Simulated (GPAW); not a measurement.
**Conductance along a series: bicyclo[2.2.2]octane-1,4-dithiol between two Ni chains**

Wanted: the trend of the zero-bias conductance over a family of junctions, bicyclo[2.2.2]octane-1,4-dithiol between two Ni chains.

Program: GPAW 26.7.0. Level of theory: GPAW LCAO, PAW setups; Landauer transmission from Green's functions with principal layers (ASE), zero bias. Results are calculated unless marked as measured.

## Step 1: Starting point

The cell holds 36 atoms: 14 Ni, 2 S, 8 C and 12 H. Its edges and angles: a = 10.500 Å, b = 10.845 Å, c = 38.791 Å, α = 90.0°, β = 90.0°, γ = 90.0°. Regions: left lead, 7 atoms (7 Ni); channel, 22 atoms (2 S, 8 C and 12 H); right lead, 7 atoms (7 Ni). Vacuum lies along a and b. The structure is stacked along c, and the current runs across the ab planes.

## Step 2: Junction, box 10.5 × 10.8 Å, bond direction share 0

Each member tilts the metal-anchor bond further from the wire's axis (share 0) towards the direction that the anchor's hydrogen or lone pair had (share 1); basis and functional stay.

The input, run.py:

```python
import json
import numpy as np
from ase import Atoms
from ase.transport.calculators import TransportCalculator
from gpaw import GPAW, FermiDirac
from gpaw.lcao.tools import get_lcao_hamiltonian
from scipy.linalg import eigh

# The junction with lead layers at both ends, along the third cell vector
device = Atoms(
    ['Ni', 'Ni', 'Ni', 'Ni', 'Ni', 'Ni', 'Ni', 'S', 'C', 'H', 'H', 'H', 'H', 'H', 'H', 'C', 'C', 'C', 'C', 'C', 'C', 'H', 'H', 'H', 'H', 'H', 'H', 'C', 'S', 'Ni', 'Ni', 'Ni', 'Ni', 'Ni', 'Ni', 'Ni'],
    positions=[
        [5.25023, 5.42240, 1.08000],
        [5.25023, 5.42240, 3.24000],
        [5.25023, 5.42240, 5.40000],
        [5.25023, 5.42240, 7.56000],
        [5.25023, 5.42240, 9.72000],
        [5.25023, 5.42240, 11.88000],
        [5.25023, 5.42240, 14.04000],
        [5.25023, 5.42240, 16.27000],
        [5.25308, 5.42583, 18.09322],
        [5.01852, 3.25565, 18.26487],
        [3.49307, 4.13462, 18.26574],
        [7.25008, 4.54561, 18.26651],
        [7.24988, 6.30607, 18.27133],
        [3.49086, 6.71211, 18.27185],
        [5.01414, 7.59464, 18.27339],
        [4.53036, 4.17128, 18.62358],
        [6.69971, 5.42481, 18.62617],
        [4.52845, 6.67648, 18.62873],
        [4.52927, 4.16784, 20.16256],
        [6.69971, 5.42094, 20.16513],
        [4.52953, 6.67304, 20.16771],
        [5.01557, 3.25000, 20.51791],
        [3.49171, 4.13153, 20.51944],
        [7.25046, 4.54004, 20.51997],
        [7.24950, 6.30051, 20.52479],
        [3.49223, 6.70902, 20.52556],
        [5.01710, 7.58900, 20.52643],
        [5.25308, 5.41897, 20.69808],
        [5.25023, 5.42240, 22.52130],
        [5.25023, 5.42240, 24.75130],
        [5.25023, 5.42240, 26.91130],
        [5.25023, 5.42240, 29.07130],
        [5.25023, 5.42240, 31.23130],
        [5.25023, 5.42240, 33.39130],
        [5.25023, 5.42240, 35.55130],
        [5.25023, 5.42240, 37.71130]],
    cell=[[10.50046, 0.0, 0.0], [0.0, 10.8448, 0.0], [0.0, 0.0, 38.7913]],
    pbc=True,
    magmoms=[1.0, 1.0, 1.0, 1.0, 1.0, 1.0, 1.0, 0.0, 0.0, 0.0, 0.0, 0.0, 0.0, 0.0, 0.0, 0.0, 0.0, 0.0, 0.0, 0.0, 0.0, 0.0, 0.0, 0.0, 0.0, 0.0, 0.0, 0.0, 0.0, 1.0, 1.0, 1.0, 1.0, 1.0, 1.0, 1.0])

# One principal layer of the lead: the first 5 atoms of the device
lead = Atoms(
    ['Ni', 'Ni', 'Ni', 'Ni', 'Ni'],
    positions=[
        [5.25023, 5.42240, 1.08000],
        [5.25023, 5.42240, 3.24000],
        [5.25023, 5.42240, 5.40000],
        [5.25023, 5.42240, 7.56000],
        [5.25023, 5.42240, 9.72000]],
    cell=[[10.50046, 0.0, 0.0], [0.0, 10.8448, 0.0], [0.0, 0.0, 10.8]],
    pbc=True,
    magmoms=[1.0, 1.0, 1.0, 1.0, 1.0])

settings = dict(mode='lcao', basis='dzp', xc='PBE', h=0.18,
                occupations=FermiDirac(0.1), maxiter=250,
                mixer=dict(beta=0.05, nmaxold=8, weight=100.0),
                convergence=dict(density=0.0001))
energies = np.arange(-2, 2 + 1e-9, 0.05)
eta = 0.0001
n1, n2 = 1, 1
# k and -k transmit alike, so half of the mesh across the current serves
mesh = [(i, j) for i in range(n1) for j in range(n2) if (i, j) <= (-i % n1, -j % n2)]
weights = np.array([1 if (i, j) == (-i % n1, -j % n2) else 2 for i, j in mesh]) / (n1 * n2)

# [... helper functions left out ...]
fermi_lead = ground_state(lead, (1, 1, 11), 'lead.txt')
fermi_device = ground_state(device, (1, 1, 2), 'device.txt')
# [... loop over the mesh left out, but for ...]
        # Shift the lead onto the potential of the device's first layer
        shift = ((H[:, 0, 0] - H0[:, 0, 0]) / S0[0, 0]).real.mean()
# [...]
kT = 8.617333e-5 * 500
bias = [0.1, 0.2, 0.5, 1.0, 1.5, 2.0]
# [... integrals and printing left out ...]
```

On the command line:

```sh
$ OMP_NUM_THREADS=1 OPENBLAS_NUM_THREADS=1 python run.py
```

Output:

```text
basis functions: device 568, principal layer 135
Fermi level: lead -3.7463 eV, device -3.7077 eV; lead shifted by -0.0034 eV
largest coupling past the next layer 1.00e-05 eV, largest misfit of the first layer 0.137 eV
  E-E_F (eV)   T up        T down      [channel counts left out]
    -2.000    3.1910e-02  2.0117e-02
    -1.950    2.9608e-02  1.9055e-02
    -1.900    2.7180e-02  1.8059e-02
    -1.850    2.4995e-02  1.8124e-02
    -1.800    2.3198e-02  1.8298e-02
    -1.750    2.1796e-02  1.8749e-02
    -1.700    2.0717e-02  2.0418e-02
    -1.650    1.9866e-02  2.3856e-02
    -1.600    1.9182e-02  2.9732e-02
    -1.550    1.8675e-02  3.9820e-02
    -1.500    1.8411e-02  5.8103e-02
    -1.450    1.8504e-02  9.0581e-02
    -1.400    1.9093e-02  1.3834e-01
    -1.350    2.0333e-02  1.8285e-01
    -1.300    2.2428e-02  1.9806e-01
    -1.250    2.5693e-02  1.8129e-01
[...]
1.650    8.4691e-05  5.3798e-05
     1.700    1.1374e-04  7.4028e-05
     1.750    1.4825e-04  9.8418e-05
     1.800    1.8874e-04  1.2740e-04
     1.850    2.3579e-04  1.6142e-04
     1.900    2.9004e-04  2.0100e-04
     1.950    3.5224e-04  2.4669e-04
     2.000    4.2873e-04  2.9908e-04
conductance at 500 K: 0.018999 G0 a cell; thermopower -0.9976 uV/K
current from the zero-bias T(E) at 0.1 V: 0.14757 uA
current from the zero-bias T(E) at 0.2 V: 0.29735 uA
current from the zero-bias T(E) at 0.5 V: 0.78146 uA
current from the zero-bias T(E) at 1.0 V: 1.8505 uA
current from the zero-bias T(E) at 1.5 V: 3.7424 uA
current from the zero-bias T(E) at 2.0 V: 5.714 uA
```

Elapsed: 22 min, on 1 thread of Arm Neoverse V1, shared host; peak memory 3.1 GiB.

This step gave:

| Property | Result |
| --- | --- |
| conductance | 0.01900 G₀ |
| largest coupling past the next principal layer | 1.00e-5 eV |
| largest misfit of the first principal layer | 0.1367 eV |
| shift that aligns the lead | -0.003430 eV |
| basis functions of the junction | 568 |
| basis functions of a principal layer | 135 |
| transmission at the Fermi level, spin up | 7.31e-4 |
| transmission at the Fermi level, spin down | 0.03651 |

Each spin. Transmission, zone mean against energy, zero at the Fermi level:

```
energy (eV)  T, spin up  T, spin down
     -2.000      0.0319        0.0201
     -1.800      0.0232        0.0183
     -1.600      0.0192        0.0297
     -1.400      0.0191         0.138
     -1.300      0.0224         0.198
     -1.200      0.0305         0.154
     -1.000      0.0735         0.103
     -0.800       0.138        0.0886
     -0.750       0.157        0.0827
     -0.600     0.00150        0.0657
     -0.400     0.00120        0.0509
     -0.200      9.6e-4        0.0403
      0.000      7.3e-4        0.0365
      0.200      5.2e-4        0.0419
      0.400      3.5e-4        0.0569
      0.600      2.1e-4         0.126
      0.650      1.8e-4         0.340
      0.800      1.1e-4        1.0e-4
      1.000      4.1e-5        3.7e-5
      1.200      4.3e-6        5.1e-6
      1.400      6.4e-6        2.4e-6
      1.600      6.1e-5        3.7e-5
      1.800      1.9e-4        1.3e-4
      2.000      4.3e-4        3.0e-4
```

Not self-consistent under bias; the bias window is split evenly. The current through one cell, from the zero-bias transmission by bias:

```
bias (V)  current through one cell, from the zero-bias transmission (μA)
   0.100                                                           0.148
   0.200                                                           0.297
   0.500                                                           0.781
   1.000                                                            1.85
   1.500                                                            3.74
   2.000                                                            5.71
```

Table of transmission of the three most open eigenchannels by energy, zero at the Fermi level:

```
energy (eV)  channel 1 up  channel 2 up  channel 3 up  channel 1 down  channel 2 down  channel 3 down
     -2.000        0.0300        9.4e-4        9.4e-4          0.0201         4.3e-12               0
     -1.800        0.0183       0.00247       0.00246          0.0162         0.00105         0.00104
     -1.600        0.0112       0.00401       0.00397          0.0130         0.00841         0.00837
     -1.400       0.00899       0.00508       0.00502          0.0642          0.0638          0.0103
     -1.200        0.0107        0.0106       0.00924          0.0748          0.0738         0.00544
     -1.000        0.0336        0.0332       0.00672          0.0502          0.0494         0.00367
     -0.800        0.0678        0.0672       0.00270          0.0434          0.0427         0.00255
     -0.600       0.00150        6.0e-9        5.8e-9          0.0322          0.0317         0.00176
     -0.400       0.00120             0             0          0.0250          0.0246         0.00126
     -0.200        9.6e-4             0             0          0.0198          0.0195          9.9e-4
      0.000        7.3e-4             0             0          0.0180          0.0177          7.4e-4
      0.200        5.2e-4             0             0          0.0209          0.0205          5.3e-4
      0.400        3.5e-4       1.3e-12             0          0.0286          0.0280          3.4e-4
      0.600        2.1e-4       4.9e-12             0          0.0634          0.0622          2.0e-4
      0.800        1.1e-4       1.8e-11             0          1.0e-4         6.4e-11               0
      1.000        4.1e-5       8.7e-11             0          3.7e-5         3.2e-10               0
      1.200        4.3e-6        1.4e-9             0          5.1e-6          4.2e-9               0
      1.400        6.4e-6        1.6e-9             0          2.4e-6          1.5e-8               0
      1.600        6.1e-5       2.8e-10             0          3.7e-5          1.7e-9               0
      1.800        1.9e-4       1.4e-10             0          1.3e-4         8.8e-10               0
      2.000        4.2e-4        2.8e-6        2.7e-6          3.0e-4         6.4e-10               0
```

Site moment by element, in μB:

```
element  atoms  mean  spread (r.m.s.)  least  largest
     Ni     14  1.21             0.03   1.19     1.25
      S      2  0.20             0.00   0.20     0.20
      C      8  0.00             0.00   0.00     0.01
      H     12  0.00             0.00   0.00     0.00
```

The atoms farthest from the mean of their element:

```
atom        x, y, z (Å)  site moment (μB)
Ni31  5.25, 5.42, 26.91              1.25
 Ni6  5.25, 5.42, 11.88              1.25
 Ni7  5.25, 5.42, 14.04              1.25
Ni30  5.25, 5.42, 24.75              1.25
Ni33  5.25, 5.42, 31.23              1.19
 Ni4   5.25, 5.42, 7.56              1.19
Ni35  5.25, 5.42, 35.55              1.19
 Ni2   5.25, 5.42, 3.24              1.19
```

Couplings past the next layer reach 1.0e-5 eV, small enough to drop; the matrix elements of the cell's first layer differ from the bulk lead's by up to 0.14 eV. That layer keeps its own values in the calculation, and only beyond it is the lead taken as perfect. The Fermi levels of lead and junction count from different zeros of potential, one for each periodic cell; with both set to zero, the small remaining shift is what aligns them. By hand: G = 0.01900 × 77.48 μS = 1.47 μS, a resistance of 679 kΩ; at 0.1 V a linear junction would pass 0.147 μA, and the integral over the bias window gives 0.148 μA.

(Part 1 of 3 ends here.)

[Logs are printed without paths, hosts, clocks, repeated set-up lines and the standing remarks that a program may print on its own settings, such as how far it seeks lower states.]

[Hosts, paths, dates, database ids (printed as entryN), source tags and the programs' standing remarks are cut or masked in the printed files.]
